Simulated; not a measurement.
# λ, α²F and ρ(T) of SrSnP (P4/nmm), part 2 of 3

Aim: how strongly do electrons couple to phonons in SrSnP (P4/nmm), and what resistivity does that give?

DFT PBEsol, scalar-relativistic, plane waves, PAW; PAW set soft_1.

So far. Step 2 (Relaxation): The largest force is now 0.0017 eV/Å and the largest stress component 0.012 GPa. Step 3 (Relaxing tightly for phonons): The largest force is now 3.0e-4 eV/Å and the largest stress component 0.0020 GPa, small enough for phonons. The relaxed cell has a = 4.318, c = 8.896 Å (conventional setting).

**4. Coupling and resistivity: q 2×2×1, k 4×4×2, scattering 8×8×8**

A first run on coarse meshes.

Contents of input.yaml:

```yaml
crystal:
  lattice:
    - [4.3181902047, 0.0, 0.0]
    - [0.0, 4.3181902047, 0.0]
    - [0.0, 0.0, 8.8963718587]
  atoms:
    - { symbol: Sr, position: [0.0, 0.5, 0.6674841424] }
    - { symbol: Sr, position: [0.5, 0.0, 0.3325158576] }
    - { symbol: Sn, position: [0.5, 0.0, 0.9481296188] }
    - { symbol: Sn, position: [0.0, 0.5, 0.0518703812] }
    - { symbol: P, position: [0.0, 0.5, 0.3283967128] }
    - { symbol: P, position: [0.5, 0.0, 0.6716032872] }
kpoints:
  mp_grid: { grid: [4, 4, 2] }
hamiltonian:
  xc: pbesol
  pseudopotentials: { kind: paw, paw: { folder: soft_1 }, xc_functional: pbe }
scf:
  occupations: { method: methfessel_paxton, width: 0.2 }
output:
  eigenvalues: true
phonons:
  method: dfpt
  qmesh: [2, 2, 1]
  temperatures: { t_max: 1000, t_step: 50 }
  qpath:
    path:
      - [[0.0, 0.0, 0.0], [0.0, 0.5, 0.0], [0.5, 0.5, 0.0], [0.0, 0.0, 0.0], [0.0, 0.0, 0.5], [0.0, 0.5, 0.5], [0.5, 0.5, 0.5], [0.0, 0.0, 0.5]]
      - [[0.0, 0.5, 0.0], [0.0, 0.5, 0.5]]
      - [[0.5, 0.5, 0.0], [0.5, 0.5, 0.5]]
    npoints: 10
  electrical_resistivity:
    mesh: [8, 8, 8]
    temperatures: [20.0, 50.0, 80.0, 100.0, 150.0, 200.0, 273.0, 300.0, 400.0, 500.0, 600.0, 800.0]
  superconductivity: { mesh: [8, 8, 8], eliashberg_equations: false }
  electron_occupations: "off"
```

Started as:

```bash
$ dft run input.yaml --threads 8 --pin off --max-ram 20480MiB --backend cpu --events-out ev --progress --plain --runs-dir out
```

Numbers of over 12 decimals in the logs are rounded to 6 here.

The log of the run:

```text
[...]
Crystal: 6 atoms, lattice volume = 165.889 Å³
Basis set: ecut = 420 eV, 3205 PW (Γ), exchange–correlation on 60×60×120 points (8 copies of the dense FFT grid, shifted against one another)
Bands: 35, of which v1, the nominal top of the filled ones, is band 29 counted from 1 (28 counted from 0)
Symmetry: 16 space group operations
k-points: 12 of 32
[...]
SCF iter   1: F=—  HF=-20375.201345 eV  |F-HF|=—  |Δ(HF+E_count)|=         —  Δρ=4.66e-2  dr2=3.73e1  ethr=3.10e-3  ⟨swp⟩=13.7  Hψ=6341  notcnv=0
automatic band count: the SCF goes on with 41 bands, as 35 were too few: they end inside the smearing window of the response
[...]
SCF iter   2: F=—  HF=-20371.812778 eV  |F-HF|=—  |Δ(HF+E_count)|=    3.39e0  S|Δr|=    0.00e0  Δρ=2.93e-2  dr2=1.68e1  ethr=3.10e-3  ⟨swp⟩=3.1  Hψ=1100  notcnv=0  defer=50
[...]
SCF iter  12: F=-20368.860941 eV  HF=-20368.860941 eV  |F-HF|=3.64e-12  |Δ(HF+E_count)|=  4.73e-11  S|Δr|=    0.00e0  Δρ=2.52e-8  dr2=1.57e-12  ethr=1.00e-12  ⟨swp⟩=19.1  Hψ=3704  notcnv=0
SCF 1 converged in 12 iterations: F = -20368.860941 eV  dr2 = 1.57e-12
[...]
phonons: the bands overlap, so this run is a metal and interpolates without the dipole-dipole term. If the crystal is really an insulator or semiconductor, its LO-TO splitting is missing
NSCF: frozen V_eff on 12 k-points
[...]
DFPT response loops at q = (0, 0, 0) (fractional): preconditioner auto → Kerker (q_TF=auto, 2.290 Å⁻¹) (partly filled bands, converged f_vac=0.000); β = 1.00, the filter's whole step (`scf.mixing.beta` (0.50) is not read by the response loops under this deck's `scf.mixing.preconditioner`; to damp them name `kerker` or `kerker_dos`, under which they read `scf.mixing.beta`, and type it under 1.00, their step now; both keys bind the ground state too); Broyden in place of MSR1
[...]
Bands: 41, of which v1, the nominal top of the filled ones, is band 29 counted from 1 (28 counted from 0)
SCF iter   1: F=—  HF=-20375.201345 eV  |F-HF|=—  |Δ(HF+E_count)|=         —  Δρ=4.66e-2  dr2=3.73e1  ethr=3.10e-3  ⟨swp⟩=13.7  Hψ=3626  notcnv=0
[...]
SCF iter  12: F=-20368.860941 eV  HF=-20368.860941 eV  |F-HF|=0.00e0  |Δ(HF+E_count)|=  4.73e-11  S|Δr|=    0.00e0  Δρ=2.51e-8  dr2=1.55e-12  ethr=1.00e-12  ⟨swp⟩=3.0  Hψ=1216  notcnv=0
SCF 2 converged in 12 iterations: F = -20368.860941 eV  dr2 = 1.55e-12
[...]
SCF converged after 12 iterations
Stability not checked: this state was not tested for a lower state beside it, because cold or Methfessel-Paxton smearing, or corrected tetrahedra, fill the levels in a way that the test cannot read (fill_not_monotonic; see scf.lower_state_search)
Free energy (F): -20368.860941 eV
[...]
Internal energy: -20368.859107 eV  (E = F + TS)
E sigma→0 (E₀):  -20368.860482 eV
Entropy (-TS):   -0.001834 eV (-0.306 meV/atom)
Fermi energy:    8.295349 eV
[...]
--- Band table (eV; the first three rows and the last of 12) ---
  k-point 0: bands = [... 25 lower, 6.6265, 7.7232, 7.7232, 8.2301, 8.2301, 9.2353, 10.2619, 10.8760, ... 8 higher]
  k-point 1: bands = [... 25 lower, 6.9225, 7.5020, 7.5020, 8.7595, 8.7595, 8.8259, 9.3524, 9.9789, ... 8 higher]
  k-point 2: bands = [... 25 lower, 6.6895, 6.7169, 7.1423, 8.2584, 8.6390, 10.4036, 10.9557, 11.0300, ... 8 higher]
  k-point 11: bands = [... 25 lower, 6.2493, 6.4175, 6.4175, 7.6386, 7.6386, 9.0265, 9.0265, 10.4326, ... 8 higher]
--- Phonons (Γ-DFPT): 6 representative perturbations + reference (Σ response iterations 25) ---
  ASR residual: 3.202e-5 → 0.000e0 eV/Å²; symmetrization residual: 1.758e-7 eV/Å²
  ASR residual per site (eV/Å²): 3.20e-5 3.20e-5 6.49e-6 6.49e-6 1.10e-5 1.10e-5
  Γ frequencies (cm⁻¹): 0.00 0.00 0.00 47.62 47.62 53.57 53.57 90.95 110.11 112.97 112.97 136.70 198.90 198.90 210.34 210.34 318.09 351.55
--- Phonons (arbitrary-q DFPT): 3 irreducible q on the 2×2×1 mesh ---
  q = [0.0000, 0.0000, 0.0000] (star 1, of the zone-centre solve; hermiticity 2.99e-8, symmetrization 1.40e-13): 0.00 0.00 0.00 47.62 47.62 53.57 53.57 90.95 110.11 112.97 112.97 136.70 198.90 198.90 210.34 210.34 318.09 351.55
  q = [0.0000, -0.5000, 0.0000] (star 2, 9 solved perturbations in 162 linear systems a pass and spin channel, the states on 18 of 32 k-point pairs; hermiticity 1.01e-7, symmetrization 8.83e-14): 64.18 64.18 66.45 66.45 72.95 72.95 109.91 109.91 113.75 113.75 143.90 143.90 192.64 192.64 220.24 220.24 323.52 323.52
[...]
sum rule: each row above includes the acoustic sum rule's correction from the zone centre's row sums; it moved no ω² by more than (0.32 cm⁻¹)²
  mesh force constants: q→R imaginary residual 4.63e-18; ASR residual 3.202e-5 → 0.000e0 eV/Å²; symmetrization residual 3.553e-15 eV/Å²
  interpolated dispersion: 93 rows × 18 modes
  density of states and harmonic sums: on the 14×14×7 q-mesh, interpolated from the force constants of a 2×2×1 supercell (no non-analytic term)
  largest difference from the sums on the solved wave vectors: F 1.83e-1 eV, S 2.47e-4 and C_V 6.44e-5 eV/K
  zero-point energy: 0.157426 eV/cell   skipped modes (ω ≤ 0): 3   left out of the sums: 1.21e-4 of the cell's modes: C_V's classical limit lies that fraction below 3 k_B per atom; for a crystal, a wire or a layer, F and S can be off by more, and a phonons.interpolated_qmesh denser along its periods is the remedy for the sampling
--- Electrical resistivity: potentials and phonons of a 2×2×1 supercell ---
  scattering by harmonic phonons alone, with no dipole-dipole term; scattering by other electrons, impurities, surfaces and spin disorder is left out, and so is spin–orbit coupling
  the resistivity is that of a variational response, whose dependence on the energy is improved iteratively
  at the Fermi level of each mesh (of a tensor a third of its trace):
           mesh   spin    states/(eV spin)  plasma energy (eV)         λ      λ_tr    ħω_log (meV)
          8×8×8                     0.9340              3.7726    0.5712    0.5486           7.181
          4×4×4                     0.7853              2.8824    0.6025    0.5678           6.645
  resistivity on the deck's mesh, µΩ·cm:
     T (K)       trace/3  mesh converged            xx            yy            zz    lowest order   relaxation time
     20.00     8.5362e-1              no     2.7048e-1     2.7048e-1      2.0199e0        1.3531e0         8.9931e-1
     50.00      7.4319e0              no      3.1863e0      3.1863e0      1.5923e1        8.2710e0          7.5543e0
     80.00      1.5311e1              no      6.9482e0      6.9482e0      3.2038e1        1.6157e1          1.5413e1
    100.00      2.0464e1              no      9.3835e0      9.3835e0      4.2626e1        2.1363e1          2.0554e1
    150.00      3.2862e1              no      1.5191e1      1.5191e1      6.8206e1        3.4007e1          3.2922e1
    200.00      4.4549e1              no      2.0661e1      2.0661e1      9.2326e1        4.6067e1          4.4572e1
    273.00      6.0615e1              no      2.8224e1      2.8224e1      1.2540e2        6.2821e1          6.0582e1
    300.00      6.6334e1              no      3.0930e1      3.0930e1      1.3714e2        6.8826e1          6.6280e1
    400.00      8.6833e1              no      4.0703e1      4.0703e1      1.7909e2        9.0437e1          8.6694e1
    500.00      1.0660e2              no      5.0238e1      5.0238e1      2.1933e2        1.1138e2          1.0636e2
    600.00      1.2590e2              no      5.9662e1      5.9662e1      2.5839e2        1.3191e2          1.2554e2
    800.00      1.6362e2              no      7.8434e1      7.8434e1      3.3399e2        1.7219e2          1.6290e2
  mean free path at 20 K (of a tensor a third of its trace): 1282 nm by what each carries, 691 by the Fermi surface alone
  Hall coefficient in a weak field at 20 K (a third of the trace): -7.147e-10 m³/C (how far it moves between the two finest meshes is not known); by each state's relaxation time: -7.785e-10 m³/C; by a constant relaxation time: -5.003e-10 m³/C
[...]
the resistivity times a path that all electrons share, by the Fermi surface of the deck's mesh alone (a third of the trace): 3.609e-15 Ω·m²
  not converged in the mesh (λ; λ_tr; the resistivity at 20 K by 20.15 %; the resistivity at 50 K by 55.82 %; the resistivity at 80 K by 67.28 %; the resistivity at 100 K by 70.73 %; the resistivity at 150 K by 77.37 %; the resistivity at 200 K by 83.08 %; the resistivity at 273 K by 89.79 %; the resistivity at 300 K by 91.32 %; the resistivity at 400 K by 94.96 %; the resistivity at 500 K by 95.95 %; the resistivity [...]
  vibrations of 4 cells: unjudged by the run; compare a larger repeat
  the changes of the potential over all sites missed a rigid shift's by 0.00 % (the site terms' by 0.14 %)
  between the force constants' wavevectors the phonons are obtained by Fourier interpolation alone: phonons.electron_occupations is off
--- Superconductivity: potentials and phonons of a 2×2×1 supercell ---
  pairing by harmonic phonons, in the closed forms alone; spin fluctuations are left out, and so is spin–orbit coupling
           mesh         λ    ħω_log (meV)  μ* declared at (meV)
          8×8×8    0.5712           7.181               11.800
          4×4×4    0.6025           6.645               10.919
  λ by the species' shares of the modes' patterns: Sr 0.1016, Sn 0.4198, P 0.0499
  transition temperature on the deck's mesh (K), isotropic and anisotropic, restricted to the Fermi surface (FSR) and over the full bandwidth (FBW), and the last with the density of states resolved in a narrower window:
        μ*   McMillan   Allen–Dynes      iso. FSR      iso. FBW    aniso. FSR    aniso. FBW  narrow window
      0.08      2.035         2.106             -             -             -             -              -
      0.10      1.634         1.685             -             -             -             -              -
      0.12      1.274         1.311             -             -             -             -              -
      0.13      1.111         1.141             -             -             -             -              -
      0.14      0.960         0.985             -             -             -             -              -
      0.16      0.692         0.708             -             -             -             -              -
      0.20      0.301         0.308             -             -             -             -              -
  not judged without the Eliashberg equations: between neighbouring meshes, the two finest first, λ moves by 5.47 %
  vibrations of 4 cells: unjudged by the run; compare a larger repeat
[...]
```

Wall time 83 s (8 threads of Arm Neoverse V1, shared host); peak memory 2.4 GiB.

In the SCF lines HF is the Harris–Foulkes energy and dr2 the Hartree energy of the density residual, in eV; the loop may stop once dr2 is under the threshold and the program's other checks hold. Hψ counts applications of the Hamiltonian.

Numbers from this step:

* zero point energy: 0.1574 eV/cell
* share of imaginary modes in the plain interpolation between solved wavevectors: 0
* highest frequency, solved or plainly interpolated: 351.6 cm⁻¹
* Debye temperature (second moment): 306 K
* resistivity at 300 K: 66.33 μΩ cm, mean of the axes
* coupling constant λ: 0.5712
* density of states at the Fermi level: 0.934 states/eV a spin and cell
* log mean phonon energy ħω_log: 7.181 meV
* transport coupling constant λ_tr: 0.5571, 0.5571, 0.5316 (xx, yy, zz)
* Drude plasma energy: 4.395, 4.395, 2.014 eV (xx, yy, zz)
* resistivity times mean free path: 23.99, 23.99, 60.29 × 10⁻¹⁶ Ω m² (xx, yy, zz)
* second-moment phonon energy ħω₂: 11.8 meV

The Eliashberg function α²F by phonon energy; read off at these points:

```
phonon energy (meV)     α²F  α²F tr
                0.2       0       0
                1.2  9.0e-4  2.0e-4
                2.6  0.0822  0.0325
                3.6   0.097  0.0541
                4.9   0.111  0.0792
                6.0   0.133   0.112
                7.3   0.140   0.120
                8.3   0.116   0.114
                9.4   0.171   0.191
               10.0   0.232   0.293
               10.7   0.255   0.371
               11.1   0.256   0.409
               11.7  0.0938   0.152
               13.1    0.34   0.565
               13.5   0.448   0.683
               14.1  0.0809  0.0782
               15.5  0.0652  0.0745
               16.5  0.0681  0.0559
               17.5  0.0057   0.004
               18.9       0       0
               19.9       0       0
               21.3       0       0
               22.3       0       0
               23.7       0       0
               24.3   0.178   0.115
               24.7   0.115  0.0989
               26.1  0.0711  0.0408
               27.1   0.104  0.0753
               28.1       0       0
               29.5       0       0
               30.5       0       0
               31.8       0       0
               32.9       0       0
               34.2       0       0
               35.2       0       0
               36.3       0       0
               37.6       0       0
               38.6       0       0
               39.7   0.271   0.285
               40.0   0.148   0.189
               41.0  0.0401  0.0541
               42.4  0.0135  0.0123
               43.4   0.013  0.0056
```

By its own test the run is not converged in the mesh. λ = 0.571 and 66.3 μΩ cm at 300 K. The run's own test puts 91 % between its two finest meshes on the component of the resistivity at 300 K that moves most, so it is not converged.

**5. Electron–phonon run: q 2×2×1, k 6×6×3, scattering 8×8×8**

The next rung changes the k mesh of the density and its response; the phonon self-energy between the q points, now taken in.

input.yaml, as its differences from that of step 4:

```diff
@@ -13,3 +13,3 @@
 kpoints:
-  mp_grid: { grid: [4, 4, 2] }
+  mp_grid: { grid: [6, 6, 3] }
 hamiltonian:
@@ -34,3 +34,2 @@
     temperatures: [20.0, 50.0, 80.0, 100.0, 150.0, 200.0, 273.0, 300.0, 400.0, 500.0, 600.0, 800.0]
-  superconductivity: { mesh: [8, 8, 8], eliashberg_equations: false }
-  electron_occupations: "off"
+  superconductivity: { mesh: [8, 8, 8] }
```

The log of the run:

```text
[...]
Crystal: 6 atoms, lattice volume = 165.889 Å³
Basis set: ecut = 420 eV, 3205 PW (Γ), exchange–correlation on 60×60×120 points (8 copies of the dense FFT grid, shifted against one another)
Bands: 35, of which v1, the nominal top of the filled ones, is band 29 counted from 1 (28 counted from 0)
Symmetry: 16 space group operations
k-points: 20 of 108
[...]
gaps at the Fermi level over the full bandwidth under μ* = 0.1, 0.306 K: 0.039 to 0.294 meV
[...]
not converged in the mesh (λ, the transition temperature): between neighbouring meshes, the two finest first, λ moves by 5.15 % and the anisotropic transition temperature over the full bandwidth at μ* = 0.13 by 46.90 %; converged means that the two finest part by at most 2.00 % and 5.00 %
  vibrations of 4 cells: unjudged by the run; compare a larger repeat
[...]
[key lines of the parts left out:]
SCF converged after 12 iterations
Free energy (F): -20368.860532 eV
Fermi energy:    8.132307 eV
```

Run time: 8.3 min. Hardware: 8 threads; peak memory 5.1 GiB; 62 min of CPU time.

Numbers from this step:

```yaml
zero_point_energy: 0.1577 eV/cell
highest_frequency_solved_or_plainly_interpolated: 344.6 cm⁻¹
debye_temperature_second_moment: 307 K
resistivity_at_300_k: 65.82 μΩ cm, mean of the axes
coupling_constant_lambda: 0.4838
density_of_states_at_the_fermi_level: 0.8309 states/eV a spin and cell
log_mean_phonon_energy_omega_log: 9.182 meV
transport_coupling_constant_lambda_tr: 0.5528, 0.5528, 0.4514 (xx, yy, zz)
drude_plasma_energy: 4.416, 4.416, 1.997 eV (xx, yy, zz)
resistivity_times_mean_free_path: 24.24, 24.24, 60.4 × 10⁻¹⁶ Ω m² (xx, yy, zz)
second_moment_phonon_energy_omega: 12.75 meV
```

Phonon-limited, linearised Boltzmann equation on a 8x8x8 mesh. The resistivity by temperature; values in μΩ cm:

```
temperature (K)  along x  along z
             20    0.248     1.26
             50     3.44     13.6
             80     7.49     28.9
            100     10.1     39.1
            150     16.4     63.8
            200     22.4     87.1
            273     30.5      119
            300     33.4      131
            400     43.9      172
            500     54.1      211
            600     64.3      250
            800     84.5      325
```

The run reports squared frequencies that differ by up to 33 % between the solve mesh and the fine mesh. Some states were left unconverged by the eigensolver. By its own test the run is not converged in the mesh. λ = 0.484 and 65.8 μΩ cm at 300 K, against 0.571 and 66.3 in the run with q 2×2×1, k 4×4×2, scattering 8×8×8 (-15.3 % and -0.8 %). N(E_F) moves by -11.0 % and the coupling-weighted phonon energy by +8.1 %; λ goes as N/ω², which would give -23.8 % if the matrix elements stayed.

(Part 2 of 3 ends here.)

[Logs are printed without paths, hosts, clocks, repeated set-up lines and the standing remarks that a program may print on its own settings, such as how far it seeks lower states.]

[Hosts, paths, dates, database ids (printed as entryN), source tags and the programs' standing remarks are cut or masked in the printed files.]
